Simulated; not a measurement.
# W(100) / 1 × (1 V(100), 1 W(100)) / W(100): do interface resistances add?, part 2 of 3

Do coherent reflections add up in W(100) / 1 × (1 V(100), 1 W(100)) / W(100)?

unnamed code; plane-wave DFT, PBE, PAW files; ballistic transport by layer matching (Landauer), zero bias; PAW set soft_1 (the session's first sound run).

So far. Step 2 (With 1 film): The lead's potential steps by 2.6 meV from period to period, small in itself. The program estimates the junction's conductance to 6.7 % from the k-mesh, 0.6 % from the leads' distance from neutral and 0.7 % from their steps.

## (3) With 2 films, bilayers 2

The stack now holds 2 films; the k-mesh follows the cell, and the energies span -0.27 to 0.27 eV.

System of this step: W(100) / 2 × (1 V(100), 1 W(100)) / W(100). The cell holds 14 atoms: 12 W and 2 V. Its edges and angles: a = 3.165 Å, b = 3.165 Å, c = 21.755 Å, α = 90.0°, β = 90.0°, γ = 90.0°. It derives from W and V. Regions: lead, 11 atoms (11 W); films, 3 atoms (2 V and 1 W). The structure is stacked along c, and the current runs across the ab planes.

input.yaml reads:

```yaml
crystal:
  lattice:
    - [3.1648, 0.0, 0.0]
    - [0.0, 3.1648, 0.0]
    - [0.0, 0.0, 21.7551952563]
  atoms:
    - { symbol: W, position: [0.0, 0.0, 0.0363683245] }
    - { symbol: W, position: [0.5, 0.5, 0.1091049734] }
    - { symbol: W, position: [0.0, 0.0, 0.1818416224] }
    - { symbol: W, position: [0.5, 0.5, 0.2545782713] }
    - { symbol: W, position: [0.0, 0.0, 0.3273149202] }
    - { symbol: V, position: [0.5, 0.5, 0.3954732979] }
    - { symbol: W, position: [0.0, 0.0, 0.4636316755] }
    - { symbol: V, position: [0.5, 0.5, 0.5317900532] }
    - { symbol: W, position: [0.0, 0.0, 0.5999484308] }
    - { symbol: W, position: [0.5, 0.5, 0.6726850798] }
    - { symbol: W, position: [0.0, 0.0, 0.7454217287] }
    - { symbol: W, position: [0.5, 0.5, 0.8181583776] }
    - { symbol: W, position: [0.0, 0.0, 0.8908950266] }
    - { symbol: W, position: [0.5, 0.5, 0.9636316755] }
kpoints:
  mp_grid: { grid: [12, 12, 2] }
hamiltonian:
  xc: pbe
  pseudopotentials: { kind: paw, paw: { folder: soft_1 } }
scf:
  occupations: { method: fermi_dirac, width: 0.1 }
output:
  transmission:
    leads: [[0, 1]]
    kmesh: [24, 24]
    e_range: [-0.27, 0.27]
    de: 0.036
  write_potential: true
  write_density: true
  volumetric_format: npy
```

Launch:

```console
dft run input.yaml --threads 4 --pin off --max-ram 8192MiB --backend cpu --events-out ev --progress --plain --runs-dir out
```

Numbers of over 12 decimals in the logs are rounded to 6 here.

What it wrote:

```text
[...]
Crystal: 14 atoms, lattice volume = 217.899 Å³
Basis set: ecut = 420 eV, 4265 PW (Γ)
Bands: 117, of which v1, the nominal top of the filled ones, is band 97 counted from 1 (96 counted from 0)
Symmetry: 16 space group operations
[...]
k-points: 56 of 288
[...]
--- Transmission ---
  basis      : 89 plane waves across, 30 finite elements along
  points     : 91, standing for a mesh of 24 x 24
[...]
filled         : 33.4 meV under the level at which it is neutral
    channels       : 1.232639e0 a spin
[...]
slowest decay  : 0.0211 /Å at (0.2917, 0.2500)
  junction   : crystal 0 to crystal 0, -0.70 to 19.47 Å
    transmission   : 7.021128e-1 a spin
[...]
resistance     : 7.8116e-4 Ω µm² beyond half of each lead's own
[key lines of the parts left out:]
SCF converged after 11 iterations
Free energy (F): -130456.366673 eV
Fermi energy:    21.487602 eV
```

Run time: 66 s. Hardware: 4 threads of Intel Xeon 6975P-C (Granite Rapids), shared host; peak memory 1.5 GiB.

Numbers from this step:

```
free energy                                                                : -130456.3667 eV
energy at zero smearing                                                    : -130456.2557 eV
Fermi energy                                                               : 21.49 eV
step of the lead's potential                                               : 4.5 meV
ballistic conductance of the lead                                          : 9.43e14 S/m²
estimated errors of the lead's conductance                                 : 0, 6.7, 2.7 % (band edges, k-mesh, distance from neutral)
lead conductance per cell                                                  : 1.219 G₀
conductance of the junction                                                : 5.43e14 S/m²
junction conductance per cell                                              : 0.7020 G₀
estimated errors of the junction's conductance                             : 0, 0, 7.6, 1.4, 0.4 % (energy step, band edges, k-mesh, leads' steps, distance from neutral)
area resistance that the stack adds (contact term taken off, spin by spin) : 0.7812 fΩ m²
```

Per spin. Table of transmission, zone mean by energy, zero at the Fermi level:

```
energy (eV)  transmission, zone mean
     -0.270                    0.785
     -0.234                    0.781
     -0.198                    0.763
     -0.162                    0.766
     -0.126                    0.757
     -0.090                    0.731
     -0.054                    0.710
     -0.018                    0.699
      0.018                    0.702
      0.054                    0.693
      0.090                    0.695
      0.126                    0.712
      0.162                    0.727
      0.198                    0.743
      0.234                    0.760
      0.270                    0.771
```

The conductance of the junction is 5.4e14 S/m², 20 % under the 6.8e14 S/m² of the last finished run.

## (4) With 4 films, k-mesh 12×12×1, bilayers 4

The stack now holds 4 films; the k-mesh follows the cell, and the energies span -0.27 to 0.27 eV.

System of this step: W(100) / 4 × (1 V(100), 1 W(100)) / W(100). The cell holds 18 atoms: 14 W and 4 V. Its edges and angles: a = 3.165 Å, b = 3.165 Å, c = 27.686 Å, α = 90.0°, β = 90.0°, γ = 90.0°. It derives from W and V. Regions: lead, 11 atoms (11 W); films, 7 atoms (4 V and 3 W). The structure is stacked along c, and the current runs across the ab planes.

input.yaml, the sections that differ from step 3:

```yaml
crystal:
  lattice:
    - [3.1648, 0.0, 0.0]
    - [0.0, 3.1648, 0.0]
    - [0.0, 0.0, 27.6863905127]
  atoms:
    - { symbol: W, position: [0.0, 0.0, 0.0285772174] }
    - { symbol: W, position: [0.5, 0.5, 0.0857316521] }
    - { symbol: W, position: [0.0, 0.0, 0.1428860869] }
    - { symbol: W, position: [0.5, 0.5, 0.2000405216] }
    - { symbol: W, position: [0.0, 0.0, 0.2571949564] }
    - { symbol: V, position: [0.5, 0.5, 0.3107519129] }
    - { symbol: W, position: [0.0, 0.0, 0.3643088695] }
    - { symbol: V, position: [0.5, 0.5, 0.4178658261] }
    - { symbol: W, position: [0.0, 0.0, 0.4714227826] }
    - { symbol: V, position: [0.5, 0.5, 0.5249797392] }
    - { symbol: W, position: [0.0, 0.0, 0.5785366958] }
    - { symbol: V, position: [0.5, 0.5, 0.6320936523] }
    - { symbol: W, position: [0.0, 0.0, 0.6856506089] }
    - { symbol: W, position: [0.5, 0.5, 0.7428050436] }
    - { symbol: W, position: [0.0, 0.0, 0.7999594784] }
    - { symbol: W, position: [0.5, 0.5, 0.8571139131] }
    - { symbol: W, position: [0.0, 0.0, 0.9142683479] }
    - { symbol: W, position: [0.5, 0.5, 0.9714227826] }
kpoints:
  mp_grid: { grid: [12, 12, 1] }
# hamiltonian, scf, output: as in step 3
```

What it wrote:

```text
[...]
Crystal: 18 atoms, lattice volume = 277.306 Å³
Basis set: ecut = 420 eV, 5461 PW (Γ)
Bands: 149, of which v1, the nominal top of the filled ones, is band 124 counted from 1 (123 counted from 0)
Symmetry: 16 space group operations
[...]
k-points: 28 of 144
[...]
--- Transmission ---
  basis      : 89 plane waves across, 35 finite elements along
  points     : 91, standing for a mesh of 24 x 24
[...]
filled         : 27.8 meV under the level at which it is neutral
    channels       : 1.246528e0 a spin
[...]
slowest decay  : 0.0177 /Å at (0.2917, 0.2500)
  junction   : crystal 0 to crystal 0, -0.70 to 25.41 Å
    transmission   : 6.107809e-1 a spin
[...]
resistance     : 1.0304e-3 Ω µm² beyond half of each lead's own
[key lines of the parts left out:]
SCF converged after 12 iterations
Free energy (F): -157053.300035 eV
Fermi energy:    20.974560 eV
```

It took 86 s on 4 threads; peak memory 1.7 GiB; 4.9 min of CPU time.

Numbers from this step:

* free energy: -157053.3000 eV
* energy at zero smearing: -157053.1444 eV
* Fermi energy: 20.97 eV
* step of the lead's potential: 6.2 meV
* ballistic conductance of the lead: 9.47e14 S/m²
* estimated errors of the lead's conductance: 0, 6.7, 2.3 % (band edges, k-mesh, distance from neutral)
* lead conductance per cell: 1.224 G₀
* conductance of the junction: 4.79e14 S/m²
* junction conductance per cell: 0.6196 G₀
* estimated errors of the junction's conductance: 0, 0, 8.6, 2.3, 1.4 % (energy step, band edges, k-mesh, leads' steps, distance from neutral)
* area resistance that the stack adds (contact term taken off, spin by spin): 1.030 fΩ m²

Per spin. The transmission, zone mean by energy, zero at the Fermi level:

```
energy (eV)  transmission, zone mean
     -0.270                    0.742
     -0.234                    0.730
     -0.198                    0.714
     -0.162                    0.706
     -0.126                    0.687
     -0.090                    0.654
     -0.054                    0.640
     -0.018                    0.622
      0.018                    0.611
      0.054                    0.590
      0.090                    0.587
      0.126                    0.599
      0.162                    0.607
      0.198                    0.619
      0.234                    0.628
      0.270                    0.626
```

The conductance of the junction is 4.8e14 S/m², 12 % under the 5.4e14 S/m² of the last finished run, no more than the error estimates, leads' steps apart, of 7.6 and 8.6 % together.

## (5) With 6 films, k-mesh 12×12×1, bilayers 6

The stack now holds 6 films; the k-mesh follows the cell, and the energies span -0.27 to 0.27 eV.

System of this step: W(100) / 6 × (1 V(100), 1 W(100)) / W(100). The cell holds 22 atoms: 16 W and 6 V. Cell: a = 3.165 Å, b = 3.165 Å, c = 33.618 Å, α = 90.0°, β = 90.0°, γ = 90.0°. It derives from W and V. Regions: lead, 11 atoms (11 W); films, 11 atoms (6 V and 5 W). The structure is stacked along c, and the current runs across the ab planes.

input.yaml, the sections that differ from step 4:

```yaml
crystal:
  lattice:
    - [3.1648, 0.0, 0.0]
    - [0.0, 3.1648, 0.0]
    - [0.0, 0.0, 33.617585769]
  atoms:
    - { symbol: W, position: [0.0, 0.0, 0.023535301] }
    - { symbol: W, position: [0.5, 0.5, 0.070605903] }
    - { symbol: W, position: [0.0, 0.0, 0.117676505] }
    - { symbol: W, position: [0.5, 0.5, 0.164747107] }
    - { symbol: W, position: [0.0, 0.0, 0.211817709] }
    - { symbol: V, position: [0.5, 0.5, 0.2559255407] }
    - { symbol: W, position: [0.0, 0.0, 0.3000333723] }
    - { symbol: V, position: [0.5, 0.5, 0.344141204] }
    - { symbol: W, position: [0.0, 0.0, 0.3882490357] }
    - { symbol: V, position: [0.5, 0.5, 0.4323568673] }
    - { symbol: W, position: [0.0, 0.0, 0.476464699] }
    - { symbol: V, position: [0.5, 0.5, 0.5205725307] }
    - { symbol: W, position: [0.0, 0.0, 0.5646803623] }
    - { symbol: V, position: [0.5, 0.5, 0.608788194] }
    - { symbol: W, position: [0.0, 0.0, 0.6528960257] }
    - { symbol: V, position: [0.5, 0.5, 0.6970038573] }
    - { symbol: W, position: [0.0, 0.0, 0.741111689] }
    - { symbol: W, position: [0.5, 0.5, 0.788182291] }
    - { symbol: W, position: [0.0, 0.0, 0.835252893] }
    - { symbol: W, position: [0.5, 0.5, 0.882323495] }
    - { symbol: W, position: [0.0, 0.0, 0.929394097] }
    - { symbol: W, position: [0.5, 0.5, 0.976464699] }
# kpoints, hamiltonian, scf, output: as in step 4
```

What it wrote:

```text
[...]
Crystal: 22 atoms, lattice volume = 336.712 Å³
Basis set: ecut = 420 eV, 6641 PW (Γ)
Bands: 182, of which v1, the nominal top of the filled ones, is band 151 counted from 1 (150 counted from 0)
Symmetry: 16 space group operations
[...]
k-points: 28 of 144
[...]
--- Transmission ---
  basis      : 89 plane waves across, 44 finite elements along
  points     : 91, standing for a mesh of 24 x 24
[...]
filled         : 45.4 meV under the level at which it is neutral
    channels       : 1.218750e0 a spin
[...]
slowest decay  : 0.0268 /Å at (0.2917, 0.2500)
  junction   : crystal 0 to crystal 0, -0.70 to 31.34 Å
    transmission   : 6.526627e-1 a spin
[...]
resistance     : 9.2840e-4 Ω µm² beyond half of each lead's own
[key lines of the parts left out:]
SCF converged after 12 iterations
Free energy (F): -183650.191859 eV
Fermi energy:    20.629668 eV
```

Run time: 1.8 min. Hardware: 4 threads; peak memory 2.2 GiB; 6 min of CPU time.

This step gave:

| Quantity | Value |
| --- | --- |
| free energy | -183650.1919 eV |
| energy at zero smearing | -183649.9776 eV |
| Fermi energy | 20.63 eV |
| step of the lead's potential | 5.2 meV |
| ballistic conductance of the lead | 9.34e14 S/m² |
| estimated errors of the lead's conductance | 0.1, 6.6, 3.7 % (band edges, k-mesh, distance from neutral) |
| lead conductance per cell | 1.208 G₀ |
| conductance of the junction | 5.00e14 S/m² |
| junction conductance per cell | 0.6469 G₀ |
| estimated errors of the junction's conductance | 0.2, 0.1, 8.9, 2, 3.5 % (energy step, band edges, k-mesh, leads' steps, distance from neutral) |
| area resistance that the stack adds (contact term taken off, spin by spin) | 0.9284 fΩ m² |

Per spin. Transmission, zone mean against energy, zero at the Fermi level:

```
energy (eV)  transmission, zone mean
     -0.270                    0.764
     -0.234                    0.752
     -0.198                    0.743
     -0.162                    0.728
     -0.126                    0.708
     -0.090                    0.704
     -0.054                    0.682
     -0.018                    0.658
      0.018                    0.653
      0.054                    0.638
      0.090                    0.595
      0.126                    0.567
      0.162                    0.561
      0.198                    0.563
      0.234                    0.580
      0.270                    0.592
```

The conductance of the junction is 5.0e14 S/m², 4.4 % over the 4.8e14 S/m² of the last finished run, within the error estimates, leads' steps apart, of 8.6 and 8.9 %.

## (6) With 8 films, k-mesh 12×12×1, bilayers 8

The stack now holds 8 films; the k-mesh follows the cell, and the energies span -0.27 to 0.27 eV.

System of this step: W(100) / 8 × (1 V(100), 1 W(100)) / W(100). The cell holds 26 atoms: 18 W and 8 V. Its edges and angles: a = 3.165 Å, b = 3.165 Å, c = 39.549 Å, α = 90.0°, β = 90.0°, γ = 90.0°. It derives from W and V. Regions: lead, 11 atoms (11 W); films, 15 atoms (8 V and 7 W). The structure is stacked along c, and the current runs across the ab planes.

input.yaml reads:

```yaml
crystal:
  lattice:
    - [3.1648, 0.0, 0.0]
    - [0.0, 3.1648, 0.0]
    - [0.0, 0.0, 39.5487810254]
  atoms:
    - { symbol: W, position: [0.0, 0.0, 0.0200056735] }
    - { symbol: W, position: [0.5, 0.5, 0.0600170205] }
    - { symbol: W, position: [0.0, 0.0, 0.1000283674] }
    - { symbol: W, position: [0.5, 0.5, 0.1400397144] }
    - { symbol: W, position: [0.0, 0.0, 0.1800510614] }
    - { symbol: V, position: [0.5, 0.5, 0.2175439695] }
    - { symbol: W, position: [0.0, 0.0, 0.2550368777] }
    - { symbol: V, position: [0.5, 0.5, 0.2925297858] }
    - { symbol: W, position: [0.0, 0.0, 0.3300226939] }
    - { symbol: V, position: [0.5, 0.5, 0.3675156021] }
    - { symbol: W, position: [0.0, 0.0, 0.4050085102] }
    - { symbol: V, position: [0.5, 0.5, 0.4425014184] }
    - { symbol: W, position: [0.0, 0.0, 0.4799943265] }
    - { symbol: V, position: [0.5, 0.5, 0.5174872347] }
    - { symbol: W, position: [0.0, 0.0, 0.5549801428] }
    - { symbol: V, position: [0.5, 0.5, 0.5924730509] }
    - { symbol: W, position: [0.0, 0.0, 0.6299659591] }
    - { symbol: V, position: [0.5, 0.5, 0.6674588672] }
    - { symbol: W, position: [0.0, 0.0, 0.7049517754] }
    - { symbol: V, position: [0.5, 0.5, 0.7424446835] }
    - { symbol: W, position: [0.0, 0.0, 0.7799375916] }
    - { symbol: W, position: [0.5, 0.5, 0.8199489386] }
    - { symbol: W, position: [0.0, 0.0, 0.8599602856] }
    - { symbol: W, position: [0.5, 0.5, 0.8999716326] }
    - { symbol: W, position: [0.0, 0.0, 0.9399829795] }
    - { symbol: W, position: [0.5, 0.5, 0.9799943265] }
kpoints:
  mp_grid: { grid: [12, 12, 1] }
hamiltonian:
  xc: pbe
  pseudopotentials: { kind: paw, paw: { folder: soft_1 } }
scf:
  occupations: { method: fermi_dirac, width: 0.1 }
output:
  transmission:
    leads: [[0, 1]]
    kmesh: [24, 24]
    e_range: [-0.27, 0.27]
    de: 0.036
  write_potential: true
  write_density: true
  volumetric_format: npy
```

What it wrote:

```text
[...]
Crystal: 26 atoms, lattice volume = 396.119 Å³
Basis set: ecut = 420 eV, 7789 PW (Γ)
Bands: 214, of which v1, the nominal top of the filled ones, is band 178 counted from 1 (177 counted from 0)
Symmetry: 16 space group operations
[...]
k-points: 28 of 144
[...]
--- Transmission ---
  basis      : 89 plane waves across, 57 finite elements along
  points     : 91, standing for a mesh of 24 x 24
[...]
filled         : 25.4 meV under the level at which it is neutral
    channels       : 1.246528e0 a spin
[...]
slowest decay  : 0.0162 /Å at (0.2917, 0.2917)
  junction   : crystal 0 to crystal 0, -0.70 to 37.27 Å
    transmission   : 6.290381e-1 a spin
[...]
resistance     : 1.0620e-3 Ω µm² beyond half of each lead's own
[key lines of the parts left out:]
SCF converged after 12 iterations
Free energy (F): -210247.103711 eV
Fermi energy:    20.416920 eV
```

It took 2.3 min on 4 threads; peak memory 2.9 GiB; 8.1 min of CPU time.

Numbers from this step:

```
free energy                                                                : -210247.1037 eV
energy at zero smearing                                                    : -210246.8425 eV
Fermi energy                                                               : 20.42 eV
step of the lead's potential                                               : 5.4 meV
ballistic conductance of the lead                                          : 9.49e14 S/m²
estimated errors of the lead's conductance                                 : 0, 6.7, 2.1 % (band edges, k-mesh, distance from neutral)
lead conductance per cell                                                  : 1.226 G₀
conductance of the junction                                                : 4.73e14 S/m²
junction conductance per cell                                              : 0.6110 G₀
estimated errors of the junction's conductance                             : 0.2, 0, 9.3, 2.4, 2 % (energy step, band edges, k-mesh, leads' steps, distance from neutral)
area resistance that the stack adds (contact term taken off, spin by spin) : 1.062 fΩ m²
```

Per spin. Table of transmission, zone mean by energy, zero at the Fermi level:

```
energy (eV)  transmission, zone mean
     -0.270                    0.724
     -0.234                    0.732
     -0.198                    0.713
     -0.162                    0.715
     -0.126                    0.694
     -0.090                    0.665
     -0.054                    0.627
     -0.018                    0.618
      0.018                    0.629
      0.054                    0.585
      0.090                    0.556
      0.126                    0.565
      0.162                    0.581
      0.198                    0.583
      0.234                    0.585
      0.270                    0.584
```

The conductance of the junction is 4.7e14 S/m², 5.5 % under the 5.0e14 S/m² of the last finished run, within the error estimates, leads' steps apart, of 8.9 and 9.3 %.

## (7) All levels side by side

Times are for 4 threads of Intel Xeon 6975P-C (Granite Rapids), shared host. The series side by side:

```
no.  bilayers  area resistance that the stack adds (contact term taken off, spin by spin) (fΩ m²)  conductance of the junction (S/m²)     time  memory (GiB)
  1         1                                                                              0.4141                             6.80e14    2 min           1.2
  2         2                                                                              0.7812                             5.43e14     66 s           1.5
  3         4                                                                               1.030                             4.79e14     86 s           1.7
  4         6                                                                              0.9284                             5.00e14  1.8 min           2.2
  5         8                                                                               1.062                             4.73e14  2.3 min           2.9
```

[end of part 2 of 3]

[Logs are printed without paths, hosts, clocks, repeated set-up lines and the standing remarks that a program may print on its own settings, such as how far it seeks lower states.]

[Hosts, paths, dates, database ids (printed as entryN), source tags and the programs' standing remarks are cut or masked in the printed files.]
